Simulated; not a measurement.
# Dielectric response of BaCeO3 (001), CeO2 faces films, part 4 of 4

Wanted: ε of perovskite BaCeO3 (001), CeO2 faces by finite fields on slabs, and the band edges against the vacuum where run.

Plane-wave DFT, PBEsol, built-in PAW.

So far, gap on the k-mesh (eV): step 2 (relaxing the slab, 13 atoms, units 2) 1.76; step 14 (single point, 28 atoms, units 5, field 0.1 V/Å) 1.27; step 15 (atoms held, 28 atoms, units 5, field -0.1 V/Å) 1.27; step 17 (relaxing in the field, 28 atoms, units 5, field 0.03 V/Å) 1.48; step 18 (field on, atoms free, 28 atoms, units 5, field -0.03 V/Å) 1.48.

## 20. Electronic ε from the series

This step: plane-wave DFT, PBEsol, built-in PAW; permittivity from the thickness series, atoms held.

Each added layer adds t(1 − 1/ε) to the dipole term, so the slope against thickness gives ε without a choice of where the film ends.

Numbers from this step:

```
slope                : 0.8150
intercept of the fit : 2.220 Å
ε of the interior    : 5.405
```

Table of equivalent conductor thickness by distance between the outer atoms:

```csv
distance between the outer atoms (Å),equivalent conductor thickness (Å)
8.63,9.25
13.03,12.8
21.82,20.0
```

By hand, from the thinnest and the thickest film: slope = (20.005 − 9.250) / (21.823 − 8.627) = 0.815, so ε = 1/(1 − 0.815) = 5.41.

## 21. Static ε from the series

This step: plane-wave DFT, PBEsol, built-in PAW; permittivity from the thickness series, atoms relaxed.

The same fit for the relaxed films. The nearer its slope lies to 1, the more ε hangs on small errors.

Numbers from this step:

| Property | Result |
| --- | --- |
| slope | 1.033 |
| intercept of the fit | 2.293 Å |

Table of equivalent conductor thickness by distance between the outer atoms:

```csv
distance between the outer atoms (Å),equivalent conductor thickness (Å)
8.63,11.2
21.82,24.8
```

## 22. The same run with other settings

This step: plane-wave DFT, PBEsol, built-in PAW.

System of this step: BaCeO3 (001), CeO2 faces, 2 units. The cell holds 13 atoms: 3 Ce, 8 O and 2 Ba. Its edges and angles: a = 4.440 Å, b = 4.440 Å, c = 26.880 Å, α = 90.0°, β = 90.0°, γ = 90.0°. It derives from BaCeO3 (perovskite BaCeO3). Vacuum lies along c.

A run with a changed input: it repeats the earlier run at 0.1 V/Å, 2 units with scf.occupations.method from fixed to fermi_dirac and scf.occupations.width to 0.05.

Input file input.yaml:

```yaml
crystal:
  lattice:
    - [4.44, 0.0, 0.0]
    - [0.0, 4.44, 0.0]
    - [0.0, 0.0, 26.88]
  atoms:
    - { symbol: Ce, position: [0.5, 0.5, 0.3395338998] }
    - { symbol: O, position: [0.0, 0.5, 0.3462332718] }
    - { symbol: O, position: [0.5, 0.0, 0.3462332718] }
    - { symbol: Ba, position: [0.0, 0.0, 0.4153704346] }
    - { symbol: O, position: [0.5, 0.5, 0.4170005444] }
    - { symbol: Ce, position: [0.5, 0.5, 0.5000000007] }
    - { symbol: O, position: [0.0, 0.5, 0.5000000032] }
    - { symbol: O, position: [0.5, 0.0, 0.5000000032] }
    - { symbol: Ba, position: [0.0, 0.0, 0.5846295692] }
    - { symbol: O, position: [0.5, 0.5, 0.5829994634] }
    - { symbol: Ce, position: [0.5, 0.5, 0.6604660994] }
    - { symbol: O, position: [0.0, 0.5, 0.6537667193] }
    - { symbol: O, position: [0.5, 0.0, 0.6537667193] }
kpoints:
  mp_grid: { grid: [6, 6, 1] }
hamiltonian:
  xc: pbesol
scf:
  occupations: { method: fermi_dirac, width: 0.05 }
  convergence: { dr2_threshold: 1.0e-10 }
efield:
  axis: 3
  dipole_correction: true
  ramp_position: 0.97
  ramp_width: 0.06
  amplitude: 0.1
output:
  write_potential: true
  write_density: true
  volumetric_format: npy
```

Launch:

```bash
> dft run input.yaml --threads 4 --pin off --max-ram 12288MiB --backend cpu --events-out ev --progress --plain --runs-dir out
```

Numbers of over 12 decimals in the logs are rounded to 6 here.

The program printed:

```text
band count auto-derived: 79 (N_el = 104.0; filled up to band 52; 65 by the electrons, moments and atoms)
[...]
Crystal: 13 atoms, lattice volume = 529.902 Å³
Basis set: ecut = 420 eV, 10433 PW (Γ)
Bands: 79, of which v1, the nominal top of the filled ones, is band 52 counted from 1 (51 counted from 0)
Symmetry: 8 space group operations
k-points: 10 of 36
[...]
SCF iter   1: F=—  HF=-35707.223681 eV  |F-HF|=—  |Δ(HF+E_count)|=         —  Δρ=1.12e-1  dr2=8.45e1  ethr=3.10e-3  p=0.132 e·Å  D=4.49e-2 V/Å  ΔV_dip=-1.21 eV  dr2_dipole=2.67e-3  V_vac-E_F(+/−)=10.24/8.99 eV  ⟨swp⟩=9.5  Hψ=4089  notcnv=0
[...]
SCF iter  25: F=-35686.235954 eV  HF=-35686.235954 eV  |F-HF|=1.02e-10  |Δ(HF+E_count)|=    0.00e0  Δρ=8.99e-8  dr2=3.63e-11  ethr=1.00e-12  p=0.101 e·Å  D=3.44e-2 V/Å  ΔV_dip=-0.92 eV  dr2_dipole=4.88e-14  V_vac-E_F(+/−)=3.74/2.21 eV  ⟨swp⟩=24.8  Hψ=4095  notcnv=0
SCF 1 converged in 25 iterations: F = -35686.235954 eV  dr2 = 3.63e-11
[...]
SCF converged after 25 iterations
Free energy (F): -35686.235954 eV
[...]
Internal energy: -35686.235954 eV  (E = F + TS)
E sigma→0 (E₀):  -35686.235954 eV
Entropy (-TS):   -0.000000 eV (-0.000 meV/atom)
Fermi energy:    2.262911 eV
Dipole field:    D = 0.034412 V/Å  (p = 0.100772 e·Å, saw-weighted, corrected)
Work function:   not extracted (applied field tilts the vacuum); planar V_es + V_field profile in the machine report
[...]
--- Band table (eV; the first three rows and the last of 10) ---
  k-point 0: bands = [... 48 lower, 1.0495, 1.0495, 1.4667, 1.4667, 3.1715, 3.3122, 3.4415, 3.4739, ... 23 higher]
  k-point 1: bands = [... 48 lower, 0.8767, 0.9089, 1.0256, 1.4326, 3.1735, 3.3145, 3.4083, 3.4155, ... 23 higher]
  k-point 2: bands = [... 48 lower, 0.8111, 0.8426, 0.9918, 1.3828, 3.1772, 3.3101, 3.3167, 3.3188, ... 23 higher]
  k-point 9: bands = [... 48 lower, 0.9803, 0.9803, 1.1128, 1.2589, 3.1533, 3.2601, 3.2616, 3.2723, ... 23 higher]
```

The job ended after 33 s (4 threads of Arm Neoverse V1, shared host; peak memory 1.3 GiB).

Numbers from this step:

```yaml
dipole_along_the_normal: 0.1008 e·Å
```

```csv
quantity,this run,earlier run,difference
dipole along the normal (e·Å),0.1008,0.1008,6.9e-7
```

The dipole moves by under 0.5 % or 5e-5 e·Å.

## 23. The same run with other settings: basis.xc_grid = 4

Another changed input: it repeats the earlier run at 0.1 V/Å, 2 units with basis.xc_grid to 4.

Edit input.yaml of step 22 so:

```diff
@@ -24,3 +24,3 @@
 scf:
-  occupations: { method: fermi_dirac, width: 0.05 }
+  occupations: { method: fixed }
   convergence: { dr2_threshold: 1.0e-10 }
@@ -36 +36,3 @@
   volumetric_format: npy
+basis:
+  xc_grid: 4
```

The program printed:

```text
[...]
Crystal: 13 atoms, lattice volume = 529.902 Å³
Basis set: ecut = 420 eV, 10433 PW (Γ), exchange–correlation on 120×120×720 points (64 copies of the dense FFT grid, shifted against one another)
Bands: 65, of which v1, the nominal top of the filled ones, is band 52 counted from 1 (51 counted from 0)
Symmetry: 8 space group operations
k-points: 10 of 36
[...]
SCF iter   1: F=—  HF=-35707.230819 eV  |F-HF|=—  |Δ(HF+E_count)|=         —  Δρ=1.12e-1  dr2=8.45e1  ethr=3.10e-3  p=0.132 e·Å  D=4.49e-2 V/Å  ΔV_dip=-1.21 eV  dr2_dipole=2.67e-3  V_vac-E_F(+/−)=13.17/11.92 eV  ⟨swp⟩=5.6  Hψ=2688  notcnv=0  defer=77
[...]
SCF iter  25: F=-35686.235827 eV  HF=-35686.235827 eV  |F-HF|=7.28e-12  |Δ(HF+E_count)|=  1.02e-10  Δρ=1.15e-7  dr2=7.53e-11  ethr=1.00e-12  p=0.101 e·Å  D=3.44e-2 V/Å  ΔV_dip=-0.92 eV  dr2_dipole=7.85e-16  V_vac-E_F(+/−)=4.54/3.00 eV  ⟨swp⟩=15.5  Hψ=3396  notcnv=0
SCF 1 converged in 25 iterations: F = -35686.235827 eV  dr2 = 7.53e-11
[...]
SCF converged after 25 iterations
[...]
Free energy (F): -35686.235827 eV
[...]
Internal energy: -35686.235827 eV  (E = F + TS)
E sigma→0 (E₀):  -35686.235827 eV
Fermi energy:    1.466838 eV
Dipole field:    D = 0.034409 V/Å  (p = 0.100763 e·Å, saw-weighted, corrected)
Work function:   not extracted (applied field tilts the vacuum); planar V_es + V_field profile in the machine report
[...]
--- Band table (eV; the first three rows and the last of 10) ---
  k-point 0: bands = [... 48 lower, 1.0496, 1.0496, 1.4668, 1.4668, 3.1716, 3.3123, 3.4415, 3.4739, ... 9 higher]
  k-point 1: bands = [... 48 lower, 0.8767, 0.9090, 1.0256, 1.4327, 3.1735, 3.3145, 3.4083, 3.4155, ... 9 higher]
  k-point 2: bands = [... 48 lower, 0.8111, 0.8427, 0.9918, 1.3829, 3.1772, 3.3102, 3.3168, 3.3189, ... 9 higher]
  k-point 9: bands = [... 48 lower, 0.9803, 0.9803, 1.1128, 1.2589, 3.1533, 3.2601, 3.2616, 3.2723, ... 9 higher]
```

Elapsed: 29 s, on 4 threads; peak memory 1.5 GiB; 1.9 min of CPU time.

This step gave:

```
gap on the k-mesh : 1.686 eV
```

```csv
quantity,this run,earlier run,difference
dipole along the normal (e·Å),0.1008,0.1008,-8.6e-6
gap on the k-mesh (eV),1.686,1.687,-6.6e-5
```

Nothing in the table moves by 0.01 in its unit (for the dipole 0.5 % and 5e-5 e·Å).

## 24. Summary of results

| Quantity | Value |
| --- | --- |
| electronic ε from the thickness series | 5.40 |
| local electronic ε, middle of 5 units | 5.38 |

**Reading.** The films give an electronic ε of 5.40; a static ε was not obtained. The slope of the series and the field inside the thickest film give 5.40 and 5.38, in agreement. With relaxed atoms the series gives no finite ε: the film is polar, near an instability or conducts. The in-plane lattice constants are held at typed bulk values. Semilocal functionals tend to overestimate the electronic ε a little.

[Logs are printed without paths, hosts, clocks, repeated set-up lines and the standing remarks that a program may print on its own settings, such as how far it seeks lower states.]

[Hosts, paths, dates, database ids (printed as entryN), source tags and the programs' standing remarks are cut or masked in the printed files.]

[Maps of the electrostatic potential energy from the program leave out the sawtooth potential of an applied field or a dipole correction, so their vacuum need not be flat; planar profiles and work functions include it.]
